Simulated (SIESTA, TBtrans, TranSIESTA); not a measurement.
**Green-function transport: Mo chain with one bond drawn out by 1.4 Å**

Wanted: T(E) and the current-voltage curve of Mo chain with one bond drawn out by 1.4 Å. The current runs along the third cell vector; the first and last atoms are layers of the leads.

Calculated with SIESTA 5.4.2, TranSIESTA 5.4.2 and TBtrans 5.4.2; PBE, numerical atomic orbitals (DZP), PseudoDojo norm-conserving files converted to PSML; Green functions with half-infinite leads, in the first sound run; inputs show where later runs differ.

## 1. Starting point

The cell holds 12 atoms: 12 Mo. Cell: a = 9.000 Å, b = 9.000 Å, c = 28.400 Å, α = 90.0°, β = 90.0°, γ = 90.0°. Regions: left electrode layer, 4 atoms (4 Mo); scattering region, 4 atoms (4 Mo); right electrode layer, 4 atoms (4 Mo). Vacuum lies along a and b. The structure's axis is c.

Structure file:

```cif
data_structure
_symmetry_space_group_name_H-M 'P 1'
_symmetry_Int_Tables_number 1
_cell_length_a 9.0000
_cell_length_b 9.0000
_cell_length_c 28.4000
_cell_angle_alpha 90.000
_cell_angle_beta 90.000
_cell_angle_gamma 90.000
_cell_volume 2300.40
loop_
_atom_site_label
_atom_site_type_symbol
_atom_site_fract_x
_atom_site_fract_y
_atom_site_fract_z
_atom_site_occupancy
Mo1 Mo 0.50000 0.50000 0.03961 1
Mo2 Mo 0.50000 0.50000 0.11884 1
Mo3 Mo 0.50000 0.50000 0.19806 1
Mo4 Mo 0.50000 0.50000 0.27729 1
Mo5 Mo 0.50000 0.50000 0.35651 1
Mo6 Mo 0.50000 0.50000 0.43574 1
Mo7 Mo 0.50000 0.50000 0.56426 1
Mo8 Mo 0.50000 0.50000 0.64349 1
Mo9 Mo 0.50000 0.50000 0.72271 1
Mo10 Mo 0.50000 0.50000 0.80194 1
Mo11 Mo 0.50000 0.50000 0.88116 1
Mo12 Mo 0.50000 0.50000 0.96039 1
```

## 2. One principal layer of the lead

First the electrode alone: a periodic run of one principal layer, saved for the self-energies. Its Fermi level is the reference for all that follows.

The input, ELEC.fdf:

```
SystemLabel ELEC
NumberOfAtoms 4
NumberOfSpecies 1
%block ChemicalSpeciesLabel
  1 42 Mo
%endblock ChemicalSpeciesLabel
LatticeConstant 1.0 Ang
%block LatticeVectors
  9.000000 0.000000 0.000000
  0.000000 9.000000 0.000000
  0.000000 0.000000 9.000000
%endblock LatticeVectors
AtomicCoordinatesFormat Ang
%block AtomicCoordinatesAndAtomicSpecies
  4.500000 4.500000 1.125000 1
  4.500000 4.500000 3.375000 1
  4.500000 4.500000 5.625000 1
  4.500000 4.500000 7.875000 1
%endblock AtomicCoordinatesAndAtomicSpecies
XC.Functional GGA
XC.Authors PBE
PAO.BasisSize DZP
PAO.EnergyShift 0.01 Ry
PAO.SplitNorm 0.15
Mesh.Cutoff 300 Ry
ElectronicTemperature 300 K
Spin non-polarized
MaxSCFIterations 200
SCF.MustConverge true
SCF.DM.Tolerance 0.0001
SCF.H.Tolerance 0.001 eV
SCF.Mixer.Method Pulay
SCF.Mixer.Weight 0.1
SCF.Mixer.History 10
WriteMullikenPop 1
%block kgrid.MonkhorstPack
  1 0 0 0.0
  0 1 0 0.0
  0 0 34 0.0
%endblock kgrid.MonkhorstPack
Diag.ParallelOverK true
TS.HS.Save true
TS.DE.Save true
```

Started as:

```
$ OMP_NUM_THREADS=1 mpirun -n 4 siesta ELEC.fdf > main.lead.out
```

Log:

```text
[set-up: chosen lines alone; mixer, timer, moment and ruler lines and repeats of a warning are left out throughout]
                           *  WELCOME TO SIESTA  *
reinit: Reading from file ELEC.fdf
reinit: System Label: ELEC
Semicore shell(s) with  8 electrons included in the valence for Mo
%block PAO.Basis                 # Define Basis set
# WARNING: This information might be incomplete!
Mo                    5                    # Species label, number of l-shells
 n=4   0   1                         # n, l, Nzeta
   2.931
   1.000
 n=5   0   2                         # n, l, Nzeta
   7.780      5.825
   1.000      1.000
 n=4   1   1                         # n, l, Nzeta
   3.346
   1.000
 n=5   1   1                         # n, l, Nzeta
   7.780
   1.000
 n=4   2   2                         # n, l, Nzeta
   5.681      3.889
   1.000      1.000
%endblock PAO.Basis
siesta: System type = chain
initatomlists: Number of atoms, orbitals, and projectors:      4    76    72
redata: Spin configuration                          = none
redata: Mesh Cutoff                                 =   300.0000 Ry
redata: Max. number of SCF Iter                     =      200
Total number of electrons:    56.000000
siesta: k-grid: Number of k-points = 18
Attempting to read DM from file... Failed...
InitMesh: MESH = 96 x 96 x 96 = 884736
InitMesh: Mesh cutoff (required, used) =   300.000   314.456 Ry
[...]
iscf     Eharris(eV)        E_KS(eV)     FreeEng(eV)     dDmax    Ef(eV) dHmax(eV)
   scf:    1    -7600.728008    -7619.610840    -7619.629883  0.839537 -2.017668  9.267380
   scf:    2    -7624.669607    -7622.275356    -7622.293503  0.173316 -2.510115  6.724545
   scf:    3    -7626.731700    -7625.226093    -7625.243351  0.362277 -3.785747  0.640110
   scf:    4    -7625.172641    -7625.244620    -7625.263783  0.071348 -4.065651  0.937207
   scf:    5    -7625.098056    -7625.235487    -7625.253641  0.110228 -3.562351  1.003267
   scf:    6    -7625.212891    -7625.224353    -7625.241932  0.003960 -3.564610  1.085179
   scf:    7    -7625.322371    -7625.294585    -7625.314838  0.052976 -3.785760  0.016452
   scf:    8    -7625.294573    -7625.294579    -7625.314830  0.000186 -3.786565  0.019904
   scf:    9    -7625.294652    -7625.294625    -7625.314859  0.001276 -3.782254  0.001781
mix: Pulay -- inversion failed, > SVD [rank/size] 4 / 8
   scf:   10    -7625.294627    -7625.294626    -7625.314859  0.000100 -3.782684  0.000133
   scf:   11    -7625.294626    -7625.294626    -7625.314859  0.000002 -3.782678  0.000154
SCF Convergence by DM+H criterion
max |DM_out - DM_in|         :     0.0000016437
max |H_out - H_in|      (eV) :     0.0001540158
SCF cycle converged after 11 iterations
[...]
siesta: E_KS(eV) =            -7625.2946
[...]
Max    0.000001    constrained
[...]
siesta: Final energy (eV):
siesta:  Band Struct. =   -1571.468721
siesta:       Kinetic =    2463.311335
siesta:       Hartree =    6010.514541
siesta:         Edftu =       0.000000
siesta:       Eso     =       0.000000
siesta:    Ext. field =       0.000000
siesta:         Exch. =   -1034.642102
siesta:         Corr. =     -80.199351
siesta:     Bulk bias =       0.000000
siesta:   Exch.-corr. =   -1114.841453
siesta:  Ion-electron =  -14901.975932
siesta:       Ion-ion =     -82.303117
siesta:       Ekinion =       0.000000
siesta: D3 dispersion =       0.000000
siesta:         Total =   -7625.294626
siesta:         Fermi =      -3.782678
[...]
WARNING: BASIS_ENTHALPY and BASIS_HARRIS_ENTHALPY files are deprecated. They will be removed in future releases.
[...]
Mulliken Atomic Populations:
Atom #   charge [q] valence [e]  Species
     1     0.000001   13.999999  Mo
     2    -0.000001   14.000001  Mo
     3     0.000001   13.999999  Mo
     4    -0.000001   14.000001  Mo
--------------------
 Total    -0.000000
[...]
Job completed
Job completed
```

It took 4.8 s on 4 MPI ranks of Arm Neoverse V1, shared host; peak memory 0.75 GiB.

Numbers from this step:

- free energy: -7625.3149 eV
- Fermi energy: -3.783 eV
- orbitals: 76
- largest coupling past the next principal layer: 0 eV

SIESTA lists orbital radii in bohr. The longest on the lead's atoms, 7.78 bohr, is 4.12 Å, so two such orbitals overlap up to 8.23 Å; the nearest atoms of layers two apart are 11.25 Å apart. The projectors of the pseudopotentials let the Hamiltonian reach a little farther than the overlap.

A principal layer may touch only the next one. The stored Hamiltonian has no element past the next layer.

## 3. Self-consistent junction, 0 V, case first run

This step: PBE, numerical atomic orbitals (DZP), PseudoDojo norm-conserving files converted to PSML; open system by non-equilibrium Green functions (TranSIESTA 5.4.2).

The scattering region is made self-consistent with the leads attached; the density comes from a contour in the complex plane, and the charge is free to flow in or out.

The input, DEV.fdf:

```
SystemLabel DEV
NumberOfAtoms 12
NumberOfSpecies 1
%block ChemicalSpeciesLabel
  1 42 Mo
%endblock ChemicalSpeciesLabel
LatticeConstant 1.0 Ang
%block LatticeVectors
  9.000000 0.000000 0.000000
  0.000000 9.000000 0.000000
  0.000000 0.000000 28.400000
%endblock LatticeVectors
AtomicCoordinatesFormat Ang
%block AtomicCoordinatesAndAtomicSpecies
  4.500000 4.500000 1.125000 1
  4.500000 4.500000 3.375000 1
  4.500000 4.500000 5.625000 1
  4.500000 4.500000 7.875000 1
  4.500000 4.500000 10.125000 1
  4.500000 4.500000 12.375000 1
  4.500000 4.500000 16.025000 1
  4.500000 4.500000 18.275000 1
  4.500000 4.500000 20.525000 1
  4.500000 4.500000 22.775000 1
  4.500000 4.500000 25.025000 1
  4.500000 4.500000 27.275000 1
%endblock AtomicCoordinatesAndAtomicSpecies
XC.Functional GGA
XC.Authors PBE
PAO.BasisSize DZP
PAO.EnergyShift 0.01 Ry
PAO.SplitNorm 0.15
Mesh.Cutoff 300 Ry
ElectronicTemperature 300 K
Spin non-polarized
MaxSCFIterations 200
SCF.MustConverge true
SCF.DM.Tolerance 0.002
SCF.H.Tolerance 0.03 eV
TS.SCF.DM.Tolerance 0.0001
TS.SCF.H.Tolerance 2.205e-04 Ry
SCF.Mixer.Method Pulay
SCF.Mixer.Weight 0.1
SCF.Mixer.History 10
WriteMullikenPop 1
%block kgrid.MonkhorstPack
  1 0 0 0.0
  0 1 0 0.0
  0 0 6 0.0
%endblock kgrid.MonkhorstPack
%block TS.Elecs
  Left
  Right
%endblock TS.Elecs
%block TS.Elec.Left
  HS ELEC.TSHS
  DM-init bulk
  chemical-potential Left
  semi-inf-direction -A3
  electrode-position 1
  bulk true
  Eta 0.0001 eV
  Out-of-core true
  tbt.Out-of-core false
%endblock TS.Elec.Left
%block TS.Elec.Right
  HS ELEC.TSHS
  DM-init bulk
  chemical-potential Right
  semi-inf-direction +A3
  electrode-position end -1
  bulk true
  Eta 0.0001 eV
  Out-of-core true
  tbt.Out-of-core false
%endblock TS.Elec.Right
%block TS.ChemPots
  Left
  Right
%endblock TS.ChemPots
%block TS.ChemPot.Left
  mu V/2
  contour.eq
    begin
      C-Left
      T-Left
    end
%endblock TS.ChemPot.Left
%block TS.Contour.C-Left
  part circle
  from -80.0 eV + V/2 to -10 kT + V/2
  points 40
  method g-legendre
%endblock TS.Contour.C-Left
%block TS.Contour.T-Left
  part tail
  from prev to inf
  points 10
  method g-fermi
%endblock TS.Contour.T-Left
%block TS.ChemPot.Right
  mu -V/2
  contour.eq
    begin
      C-Right
      T-Right
    end
%endblock TS.ChemPot.Right
%block TS.Contour.C-Right
  part circle
  from -80.0 eV - V/2 to -10 kT - V/2
  points 40
  method g-legendre
%endblock TS.Contour.C-Right
%block TS.Contour.T-Right
  part tail
  from prev to inf
  points 10
  method g-fermi
%endblock TS.Contour.T-Right
TS.Elecs.Neglect.Principal true
TS.Contours.Eq.Pole 2.5 eV
%block TS.Contours.nEq
  neq
%endblock TS.Contours.nEq
%block TS.Contour.nEq.neq
  part line
  from -|V|/2 - 5 kT to |V|/2 + 5 kT
  delta 0.02 eV
  method mid-rule
%endblock TS.Contour.nEq.neq
SaveElectrostaticPotential true
DM.UseSaveDM true
SolutionMethod transiesta
TS.Voltage 0 eV
TS.SCF.dQ.Converge false
TS.Contours.nEq.Eta 0.005 eV
```

Started as:

```
$ OMP_NUM_THREADS=1 mpirun -n 4 siesta DEV.fdf > main.scf0.out
```

Log:

```text
[set-up: chosen lines alone; mixer, timer, moment and ruler lines and repeats of a warning are left out throughout]
                           *  WELCOME TO SIESTA  *
reinit: Reading from file DEV.fdf
reinit: System Label: DEV
Semicore shell(s) with  8 electrons included in the valence for Mo
# WARNING: This information might be incomplete!
siesta: System type = chain
initatomlists: Number of atoms, orbitals, and projectors:     12   228   216
redata: Spin configuration                          = none
redata: Mesh Cutoff                                 =   300.0000 Ry
redata: Max. number of SCF Iter                     =      200
Total number of electrons:   168.000000
siesta: k-grid: Number of k-points = 4
ts: Voltage                                         =    0.0000 Volts
ts: Electronic temperature                          =  300.000000 K
ts: Solution method                                 =    BTD
ts:           >> Electrodes <<
ts: >> Left
ts:   Semi-infinite direction for electrode         = negative wrt. E3
ts:   Chemical shift                                =    0.000000 eV
ts:   Electronic temperature                        =  300.000000 K
ts:   Bulk H, S in electrode region                 =    T
ts: >> Right
ts:   Semi-infinite direction for electrode         = positive wrt. E3
ts:   Chemical shift                                =    0.000000 eV
ts:   Electronic temperature                        =  300.000000 K
ts:   Bulk H, S in electrode region                 =    T
ts:            >> Residual contour <<
ts:    Number of poles                              =   16
ts:          >> Equilibrium contour <<
 Left principal cell is perfect!
 Right principal cell is perfect!
Attempting to read DM, EDM from TSDE file... Failed...
Attempting to read DM from file... Failed...
transiesta: Initialization run using siesta
InitMesh: MESH = 96 x 96 x 300 = 2764800
InitMesh: Mesh cutoff (required, used) =   300.000   308.395 Ry
[...]
iscf     Eharris(eV)        E_KS(eV)     FreeEng(eV)     dDmax    Ef(eV) dHmax(eV)
   scf:    1   -22741.007867   -22835.642830   -22835.768830  1.000785 -1.893652 34.351900
   scf:    2   -21552.211414   -22476.669043   -22476.776920  1.699953 -2.911268106.856530
   scf:    3   -22602.796135   -22833.835427   -22833.897445  1.310513 -2.353943 32.928479
   scf:    4   -22806.434986   -22824.474361   -22824.536817  0.313483 -2.454646 42.099054
   scf:    5   -22865.156636   -22861.307414   -22861.327139  0.393411 -3.279385 18.655753
   scf:    6   -22852.864405   -22866.577442   -22866.641972  0.243852 -3.912755 14.281591
   scf:    7   -22866.616753   -22873.130514   -22873.194795  0.305461 -3.912720  4.111048
   scf:    8   -22871.880502   -22873.829414   -22873.894275  0.140360 -3.937909  3.616507
   scf:    9   -22870.235168   -22872.814956   -22872.892328  0.123490 -3.919581  4.308991
   scf:   10   -22873.222952   -22874.188735   -22874.264531  0.134767 -3.921174  2.134437
   scf:   11   -22870.727965   -22872.845802   -22872.925089  0.059620 -3.912328  6.385610
   scf:   12   -22874.058607   -22874.342356   -22874.421375  0.084966 -3.917299  1.117708
   scf:   13   -22873.764804   -22874.228283   -22874.307650  0.034513 -3.897560  1.960015
   scf:   14   -22874.408267   -22874.330342   -22874.409685  0.006806 -3.898947  1.178618
   scf:   15   -22874.411070   -22874.379812   -22874.459125  0.006614 -3.900065  0.540198
   scf:   16   -22874.376543   -22874.390424   -22874.469688  0.007648 -3.899374  0.215035
   scf:   17   -22874.393363   -22874.392394   -22874.471660  0.002063 -3.896418  0.106141
   scf:   18   -22874.392724   -22874.392649   -22874.471910  0.001334 -3.896279  0.050017
   scf:   19   -22874.392657   -22874.392665   -22874.471932  0.000692 -3.895606  0.036881
   scf:   20   -22874.392703   -22874.392699   -22874.471968  0.000515 -3.894209  0.006374
SCF Convergence by DM+H criterion
max |DM_out - DM_in|         :     0.0005145343
max |H_out - H_in|      (eV) :     0.0063740834
SCF cycle converged after 20 iterations
[...]
*  WELCOME TO TRANSIESTA  *
[...]
transiesta: Initializing bulk DM in electrodes.
[...]
transiesta: Charge distribution, target =    168.00000
Total charge                  [Q]  :    167.90538
Device                        [D]  :     55.01809
Left                          [E1] :    54.93169
Left                 / device [C1] :     0.97781
Right                         [E2] :    54.93169
Right                / device [C2] :     0.97780
Other                         [O]  :      1.06831
Excess charge                [dQ]  : -9.46172E-02
ts-q:         D        E1        C1        E2        C2         dQ
ts-q:    55.288    54.932     1.035    54.932     1.038  0.293E+00
[...]
iscf     Eharris(eV)        E_KS(eV)     FreeEng(eV)     dDmax    Ef(eV) dHmax(eV)
ts-scf:    1   -29627.000823   -29624.686301   -29624.686301  0.049846 -3.894209  1.712265
ts-q:    53.586    54.932     0.948    54.932     0.945 -0.159E+01
ts-scf:    2   -29577.066523   -29607.960198   -29607.960198  0.207013 -3.894209 14.139808
ts-q:    55.205    54.932     1.017    54.932     1.016  0.170E+00
ts-scf:    3   -29631.094118   -29623.740594   -29623.740594  0.243915 -3.894209  2.768993
ts-q:    55.051    54.932     1.024    54.932     1.025  0.319E-01
ts-scf:    4   -29624.511324   -29624.260361   -29624.260361  0.049425 -3.894209  0.219185
ts-q:    54.978    54.932     1.028    54.932     1.025 -0.379E-01
ts-scf:    5   -29626.620475   -29625.455458   -29625.455458  0.014559 -3.894209  0.541510
ts-q:    54.978    54.932     1.027    54.932     1.026 -0.373E-01
ts-scf:    6   -29625.945832   -29625.701704   -29625.701704  0.005003 -3.894209  0.352537
ts-q:    55.047    54.932     1.027    54.932     1.029  0.351E-01
ts-scf:    7   -29627.278535   -29626.492495   -29626.492495  0.008859 -3.894209  0.285860
ts-q:    55.047    54.932     1.028    54.932     1.028  0.345E-01
ts-scf:    8   -29626.725712   -29626.609350   -29626.609350  0.002258 -3.894209  0.241861
ts-q:    54.975    54.932     1.026    54.932     1.025 -0.430E-01
ts-scf:    9   -29625.899213   -29626.269796   -29626.269796  0.007269 -3.894209  0.299026
ts-q:    55.022    54.932     1.029    54.932     1.029  0.108E-01
ts-scf:   10   -29626.699395   -29626.482541   -29626.482541  0.004586 -3.894209  0.047100
ts-q:    55.007    54.932     1.026    54.932     1.025 -0.109E-01
ts-scf:   11   -29626.098219   -29626.292762   -29626.292762  0.002080 -3.894209  0.076776
ts-q:    55.017    54.932     1.028    54.932     1.028  0.385E-02
ts-scf:   12   -29626.480965   -29626.385746   -29626.385746  0.001890 -3.894209  0.005163
ts-q:    55.016    54.932     1.028    54.932     1.028  0.394E-02
ts-scf:   13   -29626.388678   -29626.387205   -29626.387205  0.000241 -3.894209  0.003568
ts-q:    55.016    54.932     1.028    54.932     1.028  0.357E-02
ts-scf:   14   -29626.371608   -29626.379438   -29626.379438  0.000100 -3.894209  0.000383
ts-q:    55.016    54.932     1.028    54.932     1.028  0.355E-02
ts-scf:   15   -29626.378151   -29626.378796   -29626.378796  0.000010 -3.894209  0.000215
SCF Convergence by DM+H criterion
max |DM_out - DM_in|         :     0.0000095237
max |H_out - H_in|      (eV) :     0.0002154942
     Q(TS) - Q(dev)          :     0.0035506166
SCF cycle converged after 15 iterations
[...]
siesta: E_KS(eV) =           -22877.0891
[...]
Max    4.710454    constrained
[...]
Max    4.710454    constrained
[...]
transiesta: Charge distribution, target =    168.00000
Total charge                  [Q]  :    168.00355
Device                        [D]  :     55.01600
Left                          [E1] :    54.93169
Left                 / device [C1] :     1.02793
Right                         [E2] :    54.93169
Right                / device [C2] :     1.02794
Other                         [O]  :      1.06831
Excess charge                [dQ]  :  3.55062E-03
[...]
siesta: Final energy (eV):
siesta:  Band Struct. =   -4731.867487
siesta:       Kinetic =    7375.915865
siesta:       Hartree =   17775.312233
siesta:         Edftu =       0.000000
siesta:       Eso     =       0.000000
siesta:    Ext. field =       0.000000
siesta:         Exch. =   -3100.002515
siesta:         Corr. =    -239.771377
siesta:     Bulk bias =       0.000000
siesta:   Exch.-corr. =   -3339.773892
siesta:  Ion-electron =  -44203.335434
siesta:       Ion-ion =    -485.207909
siesta:       Ekinion =       0.000000
siesta: D3 dispersion =       0.000000
siesta:         Total =  -22877.089137
ts:         E-dN  =       0.000000
ts:     Band Stru =   -1588.526263
ts:       Kinetic =    2461.715639
ts:      Ion-elec =  -46038.424868
ts:         Total =  -29626.378796
siesta:         Fermi =      -3.894209
siesta: Atomic forces (eV/Ang):
siesta:      1    0.000000    0.000000   -0.004021
siesta:      2   -0.000000    0.000000   -0.007323
siesta:      3    0.000000    0.000000    0.182859
siesta:      4   -0.000000    0.000000   -1.104953
siesta:      5    0.000000   -0.000000    4.710445
siesta:      6    0.000000   -0.000000   -3.527794
siesta:      7   -0.000000   -0.000000    3.527787
siesta:      8   -0.000000    0.000000   -4.710454
siesta:      9    0.000000    0.000000    1.104942
siesta:     10   -0.000000   -0.000000   -0.182849
siesta:     11    0.000000   -0.000000    0.007333
siesta:     12   -0.000000    0.000000    0.004028
siesta: ----------------------------------------
siesta:    Tot    0.000000    0.000000   -0.000000
[...]
WARNING: BASIS_ENTHALPY and BASIS_HARRIS_ENTHALPY files are deprecated. They will be removed in future releases.
[...]
Mulliken Atomic Populations:
Atom #   charge [q] valence [e]  Species
     1     0.000001   13.999999  Mo
     2     0.000002   13.999998  Mo
     3    -0.003490   14.003490  Mo
     4     0.023678   13.976322  Mo
     5    -0.125989   14.125989  Mo
     6     0.104024   13.895976  Mo
     7     0.104031   13.895969  Mo
     8    -0.125996   14.125996  Mo
     9     0.023678   13.976322  Mo
    10    -0.003492   14.003492  Mo
    11     0.000003   13.999997  Mo
    12    -0.000001   14.000001  Mo
--------------------
 Total    -0.003551
[...]
dhscf: Vacuum level (max, mean) =   -0.014414   -0.056336 eV
[...]
Job completed
Job completed
```

It took 35 s on 4 MPI ranks; peak memory 1.1 GiB.

This step gave:

```yaml
orbitals: 228
excess_charge_of_the_open_region: 0.00355 e
```

The open region is not held to a fixed charge; it ends 0.0036 electron over neutrality, which is small. The largest force on an atom between the electrode layers and over 3 Å from them is 3.5 eV/Å, so this geometry lies far from its minimum at this level.

[end of part 1 of 4]

[Logs are printed without paths, hosts, clocks, repeated set-up lines and the standing remarks that a program may print on its own settings, such as how far it seeks lower states.]

[Hosts, paths, dates, database ids (printed as entryN), source tags and the programs' standing remarks are cut or masked in the printed files.]

[The hand estimate by Mott's formula is printed only where it lies within 25 % of the full integral.]
